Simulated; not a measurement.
**CaS (001) on Cr(100): work function and capacitance**

Wanted: Δφ, ε and EOT of CaS (001) on Cr(100).

Method: plane-wave DFT, PBE-D3(BJ), built-in PAW.

### Step 1. The structure

The cell holds 10 atoms: 10 Cr. Its edges and angles: a = 4.023 Å, b = 4.023 Å, c = 23.817 Å, α = 90.0°, β = 90.0°, γ = 90.0°. Vacuum lies along c.

### Step 2. The bare metal

The metal alone, strained to the film's lattice, gives the work function from which the change is counted. The dipole correction removes the false field that a one-sided slab makes across the periodic vacuum, so each face gets a flat vacuum level of its own.

input.yaml reads:

```yaml
crystal:
  lattice:
    - [4.02343758, 0.0, 0.0]
    - [0.0, 4.02343758, 0.0]
    - [0.0, 0.0, 23.8166195342]
  atoms:
    - { symbol: Cr, position: [0.0, 0.0, 0.3778873818] }
    - { symbol: Cr, position: [0.5, 0.5, 0.3778873818] }
    - { symbol: Cr, position: [0.0, 0.5, 0.4389436909] }
    - { symbol: Cr, position: [0.5, 0.0, 0.4389436909] }
    - { symbol: Cr, position: [0.0, 0.0, 0.5] }
    - { symbol: Cr, position: [0.5, 0.5, 0.5] }
    - { symbol: Cr, position: [0.0, 0.5, 0.5610563091] }
    - { symbol: Cr, position: [0.5, 0.0, 0.5610563091] }
    - { symbol: Cr, position: [0.0, 0.0, 0.6221126182] }
    - { symbol: Cr, position: [0.5, 0.5, 0.6221126182] }
kpoints:
  mp_grid: { grid: [8, 8, 1] }
hamiltonian:
  xc: pbe
  dispersion: d3bj
scf:
  occupations: { method: fermi_dirac, width: 0.1 }
  convergence: { dr2_threshold: 1.0e-09 }
efield:
  axis: 3
  dipole_correction: true
  ramp_position: 0.97
  ramp_width: 0.06
relax:
  f_tol: 0.01
  max_steps: 90
  constraints: [{ sites: [0, 1, 2, 3] }]
output:
  write_potential: true
  write_density: true
  volumetric_format: npy
```

Launch:

```sh
dft run input.yaml --threads 4 --pin off --max-ram 8192MiB --backend cpu --events-out ev --progress --plain --runs-dir out
```

Numbers of over 12 decimals in the logs are rounded to 6 here.

The program printed:

```text
Engine: dft, x86_64-unknown-linux-gnu
Pseudopotentials: kind: paw
Pseudopotential: Cr, paw, valence charge 14, recommended cutoff 420 eV (normal), Cr.paw
Functional definition: PBE
  parameter kappa = 0.804
  parameter beta = 0.066725
  exchange = pbe_x(kappa = kappa, mu = beta*pi^2/3)
  correlation = pbe_c(beta = beta)
Crystal: 10 atoms, lattice volume = 385.545 Å³
Basis set: ecut = 420 eV, 7519 PW (Γ), exchange–correlation on 54×54×320 points (8 copies of the dense FFT grid, shifted against one another)
Bands: 84, of which v1, the nominal top of the filled ones, is band 70 counted from 1 (69 counted from 0)
Symmetry: 16 space group operations
k-points: 15 of 64
Non-local potential: Cr, projectors of the file, l = 0: 3, l = 1: 2, l = 2: 3, l = 3: 1
PAW form: soft (Blöchl's): semilocal exchange-correlation on the pseudo side does not see the compensation charge
PAW one-centre angular grid: Cr, 590 points (default); XC on 64 Gauss nodes
Initial density: superposition of atomic densities (neutral atoms: chi_scale 0, normalization atom), corrected by the library's trained network
Initial wavefunctions: pseudopotential atomic-orbital guess
Functional: x = pbe(κ = 0.804, μ = 0.219515), c = pbe(β = 0.066725)
SCF iter   1: F=—  HF=-33773.002240 eV  |F-HF|=—  |Δ(HF+E_count)|=         —  Δρ=1.34e-2  dr2=1.83e0  ethr=1.77e-3  p=0.000 e·Å  D=1.01e-13 V/Å  ΔV_dip=-0.00 eV  dr2_dipole=1.98e-7  V_vac-E_F(+/−)=3.87/3.87 eV  ⟨swp⟩=8.5  Hψ=5218  notcnv=0
efield: sawtooth ramp at fractional position 0.9700 (set: `efield.ramp_position`, or a place that a band, a saddle search or an elastic batch's reference lends), width 0.0600; the density the first Hamiltonian is built on has a dipole p = 0.000 e·Å; the dipole correction subtracts the counter field D = 1.01e-13 V/Å, which shifts the + side's vacuum level by -0.00 eV against the − side's; the planar-averaged density in the ramp window peaks in size at 9.5e-6 e/Å³
preconditioner: auto → LDOS  [metal: Δε(μ)=0.001 eV  Ē_g=2.796 eV  σ=0.100 eV  W_gap=0.00  n_scr=88 (ndim 8)  ℏωp=14.6 eV  f_vac=0.608  D(μ)=16.81/eV (n_scr^D=140)  β→1.0]
SCF iter   2: F=—  HF=-33772.994193 eV  |F-HF|=—  |Δ(HF+E_count)|=   8.05e-3  Δρ=1.24e-2  dr2=6.70e-1  ethr=1.31e-3  p=0.000 e·Å  D=6.13e-6 V/Å  ΔV_dip=-0.00 eV  dr2_dipole=1.23e-7  V_vac-E_F(+/−)=4.02/4.02 eV  ⟨swp⟩=2.6  Hψ=1748  notcnv=0
SCF iter   3: F=—  HF=-33772.944642 eV  |F-HF|=—  |Δ(HF+E_count)|=   4.96e-2  Δρ=5.40e-3  dr2=1.37e-1  ethr=4.78e-4  p=0.000 e·Å  D=4.92e-6 V/Å  ΔV_dip=-0.00 eV  dr2_dipole=8.10e-8  V_vac-E_F(+/−)=4.03/4.03 eV  ⟨swp⟩=2.1  Hψ=1893  notcnv=0
SCF iter   4: F=—  HF=-33772.937747 eV  |F-HF|=—  |Δ(HF+E_count)|=   6.89e-3  Δρ=1.10e-3  dr2=1.04e-2  ethr=9.76e-5  p=0.000 e·Å  D=3.55e-6 V/Å  ΔV_dip=-0.00 eV  dr2_dipole=2.25e-8  V_vac-E_F(+/−)=4.05/4.05 eV  ⟨swp⟩=2.1  Hψ=1763  notcnv=0
SCF iter   5: F=—  HF=-33772.937209 eV  |F-HF|=—  |Δ(HF+E_count)|=   5.38e-4  Δρ=3.23e-4  dr2=9.41e-4  ethr=7.42e-6  p=0.000 e·Å  D=2.74e-6 V/Å  ΔV_dip=-0.00 eV  dr2_dipole=5.89e-10  V_vac-E_F(+/−)=4.07/4.07 eV  ⟨swp⟩=2.1  Hψ=1721  notcnv=0
SCF iter   6: F=—  HF=-33772.937219 eV  |F-HF|=—  |Δ(HF+E_count)|=   9.64e-6  Δρ=2.99e-4  dr2=5.20e-4  ethr=6.72e-7  p=0.000 e·Å  D=1.61e-6 V/Å  ΔV_dip=-0.00 eV  dr2_dipole=4.41e-10  V_vac-E_F(+/−)=4.10/4.10 eV  ⟨swp⟩=2.7  Hψ=1917  notcnv=0
SCF iter   7: F=—  HF=-33772.937164 eV  |F-HF|=—  |Δ(HF+E_count)|=   5.43e-5  Δρ=1.41e-4  dr2=1.04e-4  ethr=3.72e-7  p=0.000 e·Å  D=6.98e-7 V/Å  ΔV_dip=-0.00 eV  dr2_dipole=1.12e-11  V_vac-E_F(+/−)=4.11/4.11 eV  ⟨swp⟩=2.0  Hψ=1760  notcnv=0
SCF iter   8: F=—  HF=-33772.937177 eV  |F-HF|=—  |Δ(HF+E_count)|=   1.26e-5  Δρ=5.16e-5  dr2=9.04e-6  ethr=7.43e-8  p=0.000 e·Å  D=1.95e-7 V/Å  ΔV_dip=-0.00 eV  dr2_dipole=2.36e-11  V_vac-E_F(+/−)=4.12/4.12 eV  ⟨swp⟩=2.0  Hψ=1700  notcnv=0
SCF iter   9: F=—  HF=-33772.937465 eV  |F-HF|=—  |Δ(HF+E_count)|=   2.88e-4  Δρ=1.37e-5  dr2=8.24e-7  ethr=6.46e-9  p=0.000 e·Å  D=7.96e-8 V/Å  ΔV_dip=-0.00 eV  dr2_dipole=1.56e-11  V_vac-E_F(+/−)=4.12/4.12 eV  ⟨swp⟩=3.7  Hψ=2978  notcnv=0
SCF iter  10: F=—  HF=-33772.937465 eV  |F-HF|=—  |Δ(HF+E_count)|=   2.43e-7  Δρ=8.66e-6  dr2=3.85e-7  ethr=5.88e-10  p=0.000 e·Å  D=3.47e-8 V/Å  ΔV_dip=-0.00 eV  dr2_dipole=1.22e-12  V_vac-E_F(+/−)=4.12/4.12 eV  ⟨swp⟩=2.6  Hψ=2014  notcnv=0
SCF iter  11: F=—  HF=-33772.937465 eV  |F-HF|=—  |Δ(HF+E_count)|=   1.75e-7  Δρ=1.76e-6  dr2=1.30e-8  ethr=2.75e-10  p=0.000 e·Å  D=1.78e-8 V/Å  ΔV_dip=-0.00 eV  dr2_dipole=1.97e-12  V_vac-E_F(+/−)=4.12/4.12 eV  ⟨swp⟩=2.5  Hψ=1743  notcnv=0
SCF iter  12: F=—  HF=-33772.937465 eV  |F-HF|=—  |Δ(HF+E_count)|=   1.01e-9  Δρ=6.41e-7  dr2=2.21e-9  ethr=9.27e-12  p=0.000 e·Å  D=5.48e-9 V/Å  ΔV_dip=-0.00 eV  dr2_dipole=2.51e-13  V_vac-E_F(+/−)=4.12/4.12 eV  ⟨swp⟩=3.1  Hψ=2362  notcnv=0
SCF iter  13: F=-33772.937465 eV  HF=-33772.937465 eV  |F-HF|=8.88e-10  |Δ(HF+E_count)|=   2.25e-9  Δρ=3.62e-7  dr2=6.61e-10  ethr=1.00e-12  p=0.000 e·Å  D=4.35e-9 V/Å  ΔV_dip=-0.00 eV  dr2_dipole=2.38e-13  V_vac-E_F(+/−)=4.12/4.12 eV  ⟨swp⟩=8.9  Hψ=7722  notcnv=0
SCF 1 converged in 13 iterations: F = -33772.937465 eV  dr2 = 6.61e-10
  greatest PAW one-centre occupation: 1.000 electrons in one spin orbital (limit 2), on the Cr atom at site 7 (counted from 0), in its partial waves of l = 0
relax step   1: F+E_penalty+E_count = -33772.93746531 eV  Δ(F+E_penalty+E_count) = +0.000e0 eV  max|allowed force component| = 1.446e0 eV/Å  Δτ_max = 0.0000 Å  (13 SCF iters, accepted)
Initial density: handed on by an earlier stage of this run
Initial wavefunctions: those handed on with the density
SCF iter   1: F=—  HF=-33773.724504 eV  |F-HF|=—  |Δ(HF+E_count)|=         —  Δρ=4.16e-2  dr2=2.51e1  ethr=3.10e-3  p=-0.000 e·Å  D=-3.78e-7 V/Å  ΔV_dip=0.00 eV  dr2_dipole=5.30e0  V_vac-E_F(+/−)=4.07/4.07 eV  ⟨swp⟩=4.3  Hψ=3235  notcnv=0
efield: sawtooth ramp at fractional position 0.9700 (set: `efield.ramp_position`, or a place that a band, a saddle search or an elastic batch's reference lends), width 0.0600; the density the first Hamiltonian is built on has a dipole p = -0.000 e·Å; the dipole correction subtracts the counter field D = -3.78e-7 V/Å, which shifts the + side's vacuum level by +0.00 eV against the − side's; the planar-averaged density in the ramp window peaks in size at 6.4e-6 e/Å³
preconditioner: auto → LDOS  [metal: Δε(μ)=0.005 eV  Ē_g=2.965 eV  σ=0.100 eV  W_gap=0.01  n_scr=88 (ndim 8)  ℏωp=14.6 eV  f_vac=0.615  D(μ)=17.61/eV (n_scr^D=148)  β→1.0]
[...]
relax step   4: F+E_penalty+E_count = -33773.32437504 eV  Δ(F+E_penalty+E_count) = -5.742e-3 eV  max|allowed force component| = 2.072e-1 eV/Å  Δτ_max = 0.0292 Å  (14 SCF iters, accepted)
SCF iter   1: F=—  HF=-33773.332574 eV  |F-HF|=—  |Δ(HF+E_count)|=         —  Δρ=3.85e-3  dr2=1.40e-1  ethr=9.72e-4  p=0.009 e·Å  D=4.42e-3 V/Å  ΔV_dip=-0.11 eV  dr2_dipole=1.36e-2  V_vac-E_F(+/−)=4.05/4.15 eV  ⟨swp⟩=2.1  Hψ=1726  notcnv=0
efield: sawtooth ramp at fractional position 0.9700 (set: `efield.ramp_position`, or a place that a band, a saddle search or an elastic batch's reference lends), width 0.0600; the density the first Hamiltonian is built on has a dipole p = 0.009 e·Å; the dipole correction subtracts the counter field D = 4.42e-3 V/Å, which shifts the + side's vacuum level by -0.11 eV against the − side's; the planar-averaged density in the ramp window peaks in size at 2.3e-6 e/Å³
preconditioner: auto → LDOS  [metal: Δε(μ)=0.009 eV  Ē_g=2.973 eV  σ=0.100 eV  W_gap=0.02  n_scr=88 (ndim 8)  ℏωp=14.6 eV  f_vac=0.619  D(μ)=16.66/eV (n_scr^D=140)  β→1.0]
SCF iter   2: F=—  HF=-33773.332173 eV  |F-HF|=—  |Δ(HF+E_count)|=   4.01e-4  Δρ=3.88e-3  dr2=8.86e-2  ethr=1.00e-4  p=0.009 e·Å  D=4.37e-3 V/Å  ΔV_dip=-0.10 eV  dr2_dipole=1.25e-3  V_vac-E_F(+/−)=4.05/4.15 eV  ⟨swp⟩=1.3  Hψ=1472  notcnv=0
SCF iter   3: F=—  HF=-33773.328619 eV  |F-HF|=—  |Δ(HF+E_count)|=   3.55e-3  Δρ=1.29e-3  dr2=9.11e-3  ethr=6.33e-5  p=0.010 e·Å  D=4.56e-3 V/Å  ΔV_dip=-0.11 eV  dr2_dipole=3.91e-4  V_vac-E_F(+/−)=4.05/4.16 eV  ⟨swp⟩=2.1  Hψ=1602  notcnv=0
SCF iter   4: F=—  HF=-33773.328172 eV  |F-HF|=—  |Δ(HF+E_count)|=   4.47e-4  Δρ=3.45e-4  dr2=6.32e-4  ethr=6.51e-6  p=0.010 e·Å  D=4.46e-3 V/Å  ΔV_dip=-0.11 eV  dr2_dipole=2.49e-5  V_vac-E_F(+/−)=4.05/4.16 eV  ⟨swp⟩=2.2  Hψ=1734  notcnv=0
SCF iter   5: F=—  HF=-33773.328128 eV  |F-HF|=—  |Δ(HF+E_count)|=   4.45e-5  Δρ=6.55e-5  dr2=2.37e-5  ethr=4.52e-7  p=0.009 e·Å  D=4.41e-3 V/Å  ΔV_dip=-0.11 eV  dr2_dipole=3.77e-7  V_vac-E_F(+/−)=4.05/4.16 eV  ⟨swp⟩=2.8  Hψ=1889  notcnv=0
SCF iter   6: F=—  HF=-33773.328035 eV  |F-HF|=—  |Δ(HF+E_count)|=   9.30e-5  Δρ=2.24e-5  dr2=2.83e-6  ethr=1.69e-8  p=0.009 e·Å  D=4.38e-3 V/Å  ΔV_dip=-0.10 eV  dr2_dipole=2.11e-8  V_vac-E_F(+/−)=4.05/4.16 eV  ⟨swp⟩=2.9  Hψ=1960  notcnv=0
SCF iter   7: F=—  HF=-33773.328375 eV  |F-HF|=—  |Δ(HF+E_count)|=   3.41e-4  Δρ=1.64e-5  dr2=2.05e-6  ethr=2.02e-9  p=0.009 e·Å  D=4.34e-3 V/Å  ΔV_dip=-0.10 eV  dr2_dipole=9.01e-8  V_vac-E_F(+/−)=4.05/4.16 eV  ⟨swp⟩=2.5  Hψ=1957  notcnv=0
SCF iter   8: F=—  HF=-33773.328376 eV  |F-HF|=—  |Δ(HF+E_count)|=   7.44e-7  Δρ=2.89e-6  dr2=9.65e-8  ethr=1.47e-9  p=0.009 e·Å  D=4.31e-3 V/Å  ΔV_dip=-0.10 eV  dr2_dipole=3.46e-8  V_vac-E_F(+/−)=4.05/4.16 eV  ⟨swp⟩=2.2  Hψ=1568  notcnv=0
SCF iter   9: F=—  HF=-33773.328376 eV  |F-HF|=—  |Δ(HF+E_count)|=   1.23e-8  Δρ=3.30e-6  dr2=8.21e-8  ethr=6.89e-11  p=0.009 e·Å  D=4.28e-3 V/Å  ΔV_dip=-0.10 eV  dr2_dipole=2.63e-9  V_vac-E_F(+/−)=4.05/4.16 eV  ⟨swp⟩=2.4  Hψ=2069  notcnv=0
SCF iter  10: F=—  HF=-33773.328376 eV  |F-HF|=—  |Δ(HF+E_count)|=   1.05e-8  Δρ=1.36e-6  dr2=1.04e-8  ethr=5.86e-11  p=0.009 e·Å  D=4.27e-3 V/Å  ΔV_dip=-0.10 eV  dr2_dipole=1.13e-11  V_vac-E_F(+/−)=4.05/4.16 eV  ⟨swp⟩=1.6  Hψ=1297  notcnv=0
SCF iter  11: F=—  HF=-33773.328376 eV  |F-HF|=—  |Δ(HF+E_count)|=   3.56e-9  Δρ=5.09e-7  dr2=1.63e-9  ethr=7.42e-12  p=0.009 e·Å  D=4.26e-3 V/Å  ΔV_dip=-0.10 eV  dr2_dipole=1.38e-10  V_vac-E_F(+/−)=4.05/4.16 eV  ⟨swp⟩=2.9  Hψ=2084  notcnv=0
SCF iter  12: F=—  HF=-33773.328376 eV  |F-HF|=—  |Δ(HF+E_count)|=  1.60e-10  Δρ=4.22e-7  dr2=1.22e-9  ethr=1.00e-12  p=0.009 e·Å  D=4.26e-3 V/Å  ΔV_dip=-0.10 eV  dr2_dipole=1.80e-10  V_vac-E_F(+/−)=4.05/4.16 eV  ⟨swp⟩=8.5  Hψ=7068  notcnv=0
SCF iter  13: F=-33773.328376 eV  HF=-33773.328376 eV  |F-HF|=4.37e-11  |Δ(HF+E_count)|=  2.91e-11  Δρ=1.26e-7  dr2=1.42e-10  ethr=1.00e-12  p=0.009 e·Å  D=4.26e-3 V/Å  ΔV_dip=-0.10 eV  dr2_dipole=2.52e-11  V_vac-E_F(+/−)=4.05/4.16 eV  ⟨swp⟩=7.5  Hψ=5929  notcnv=0
SCF 5 converged in 13 iterations: F = -33773.328376 eV  dr2 = 1.42e-10
relax step   5: F+E_penalty+E_count = -33773.32837585 eV  Δ(F+E_penalty+E_count) = -4.001e-3 eV  max|allowed force component| = 4.735e-3 eV/Å  Δτ_max = 0.0121 Å  (13 SCF iters, accepted)
NSCF: frozen V_eff on 15 k-points
the search or the solves at the SCF's close seem to have found levels that the self-consistency loop had missed (the run counts 1). By its estimate they hold 1.79e-7 electrons. The energies and the density leave them out; if the run goes on with those levels, later outputs use occupations computed again with them
SCF converged after 13 iterations
Free energy (F): -33773.328376 eV
Harris-Foulkes:  -33773.328376 eV  (|F-HF|=4.37e-11)
Internal energy: -33772.801252 eV  (E = F + TS)
E sigma→0 (E₀):  -33773.064814 eV
Entropy (-TS):   -0.527124 eV (-52.712 meV/atom)
Fermi energy:    3.073724 eV
Dipole field:    D = 0.004254 V/Å  (p = 0.009065 e·Å, saw-weighted, corrected)
Work function:   Φ+ = 4.0540 eV   Φ− = 4.1553 eV
Levels:          The Fermi level and band energies are counted from a zero that moves with the ramp; work functions are not
--- Per-component energies (eV) ---
  E_band       = -3706.324799
  E_kinetic    = 3428.190689
  E_local      = -230972.811859  (includes V_loc(G=0)·N_el)
  E_nonlocal   = 797.098904
  E_hartree    = 113611.336198
  E_xc         = -1391.976138
  E_vxc        = -1775.163716  (∫ρ·V_xc dr)
  E_paw        = -11956.265867  (= ΣΔE_a)
  E_vpaw       = -2406.367296  (= ΣTr[D̂ρ^β])
  E_aug_tail   = 0.003535  (compensation charges beyond the density's cutoff)
  E_efield     = 0.000019  (sawtooth field / dipole correction)
  E_vefield    = 0.051157  (∫n·V_field dr)
  E_ewald      = 92715.026555
  E_disp       = -3.403288  (pairwise vdW)
  E_smearing   = -0.527124  (= −TS)
  E_closure    = -0.000000  (closes the sum)
  Σ components = -33773.328376   (vs F -33773.328376, Δ=0.00e0)
--- Forces (eV/Å), atoms counted from 1 ---
  atom   1  Cr     0.00000000     0.00000000     1.02258398
  atom   2  Cr     0.00000000     0.00000000     1.02258398
  atom   3  Cr     0.00000000     0.00000000    -1.02141974
  atom   4  Cr     0.00000000     0.00000000    -1.02141974
  atom   5  Cr     0.00000000     0.00000000    -0.00473497
  atom   6  Cr     0.00000000    -0.00000000    -0.00473497
  atom   7  Cr     0.00000000     0.00000000    -0.00022689
  atom   8  Cr     0.00000000     0.00000000    -0.00022689
  atom   9  Cr    -0.00000000     0.00000000     0.00380273
  atom  10  Cr    -0.00000000     0.00000000     0.00380273
  max |Σ_I F_I| component: 1.02e-5 eV/Å
--- Band table (eV; the first three rows and the last of 15) ---
  k-point 0: bands = [... 66 lower, 2.8577, 2.8947, 2.9221, 3.0326, 3.0326, 3.1225, 4.0151, 4.0318, ... 10 higher]
  k-point 1: bands = [... 66 lower, 2.6676, 2.8503, 2.9160, 3.0218, 3.3859, 3.4257, 3.6898, 3.8820, ... 10 higher]
  k-point 2: bands = [... 66 lower, 2.6814, 2.8593, 2.8972, 3.2312, 3.3884, 3.4533, 3.5190, 3.5398, ... 10 higher]
  k-point 14: bands = [... 66 lower, 2.8068, 2.8068, 3.0124, 3.0124, 3.3421, 3.3421, 3.6851, 3.6851, ... 10 higher]
--- Relaxed structure (5 steps of the walk, 5 accepted, 0 SCFs on fresh bases) ---
  F+E_penalty+E_count = -33773.32837585 eV   max|allowed force component| = 4.735e-3 eV/Å
  atoms:
    - { symbol: Cr, position: [0.0, 0.0, 0.377887] }
    - { symbol: Cr, position: [0.5, 0.5, 0.377887] }
    - { symbol: Cr, position: [0.0, 0.5, 0.438944] }
    - { symbol: Cr, position: [0.5, 0.0, 0.438944] }
    - { symbol: Cr, position: [0, 0, 0.496144] }
    - { symbol: Cr, position: [0.5, 0.5, 0.496144] }
    - { symbol: Cr, position: [0, 0.5, 0.558512] }
    - { symbol: Cr, position: [0.5, 0, 0.558512] }
    - { symbol: Cr, position: [0, 0, 0.610495] }
    - { symbol: Cr, position: [0.5, 0.5, 0.610495] }
```

Run time: 2.9 min. Hardware: 4 threads of Intel Xeon at 2.50GHz (Skylake/Cascade Lake), shared host; peak memory 1.1 GiB.

This run has no spin polarisation, although Cr can carry a moment.

The steps of the relaxation:

| step | energy less that of the first step (eV) | largest force component (eV/Å) |
| --- | --- | --- |
| 1 | 0.0000 | 1.4463 |
| 2 | -0.3073 | 0.7692 |
| 3 | -0.3812 | 0.3265 |
| 4 | -0.3869 | 0.2072 |
| 5 | -0.3909 | 0.0047 |

Forces are held to the 16 operations that the run works with; a distortion that breaks them can't arise in this run.

The atoms that moved most (Å):

| atom | dx | dy | dz | length |
| --- | --- | --- | --- | --- |
| Cr10 | 0.000 | 0.000 | -0.277 | 0.277 |
| Cr9 | 0.000 | 0.000 | -0.277 | 0.277 |
| Cr6 | 0.000 | 0.000 | -0.092 | 0.092 |
| Cr5 | 0.000 | 0.000 | -0.092 | 0.092 |
| Cr8 | 0.000 | 0.000 | -0.061 | 0.061 |
| Cr7 | 0.000 | 0.000 | -0.061 | 0.061 |

Numbers from this step:

```
energy at zero smearing        : -33773.0648 eV
work function, upper face      : 4.054 eV
work function, lower face      : 4.155 eV
dipole along the normal        : 0.009065 e·Å
step between the vacuum levels : -0.1013 eV
```

Running mean over 1.454 and then 2.845 Å of the planar mean; the ramp of the sawtooth is left out. The electron's electrostatic potential energy less the Fermi level by z:

z (Å), electron's electrostatic potential energy less the Fermi level (eV) and a bar from the least value:
```
        3        4.2 ##############################
        4        4.2 ##############################
        5        4.1 ##############################
        6        3.9 #############################
        7        2.2 ##########################
        8       -2.2 #################
        9       -6.8 ########
       10       -9.9 ##
       11      -10.4 #
       12      -10.4 
       13      -10.7 
       14       -9.6 ##
       15       -5.4 ###########
       16       -0.1 #####################
       17        3.2 ############################
       18        4.0 ##############################
       19        4.0 ##############################
       20        4.1 ##############################
```

The relaxation took 5 steps and lowered the energy by 0.39 eV; the largest force on the free atoms ends at 0.0047 eV/Å.

The work function of the upper face is 4.05 eV.

(Continued in part 2 of 5.)

[Logs are printed without paths, hosts, clocks, repeated set-up lines and the standing remarks that a program may print on its own settings, such as how far it seeks lower states.]

[Hosts, paths, dates, database ids (printed as entryN), source tags and the programs' standing remarks are cut or masked in the printed files.]

[Maps of the electrostatic potential energy from the program leave out the sawtooth potential of an applied field or a dipole correction, so their vacuum need not be flat; planar profiles and work functions include it.]
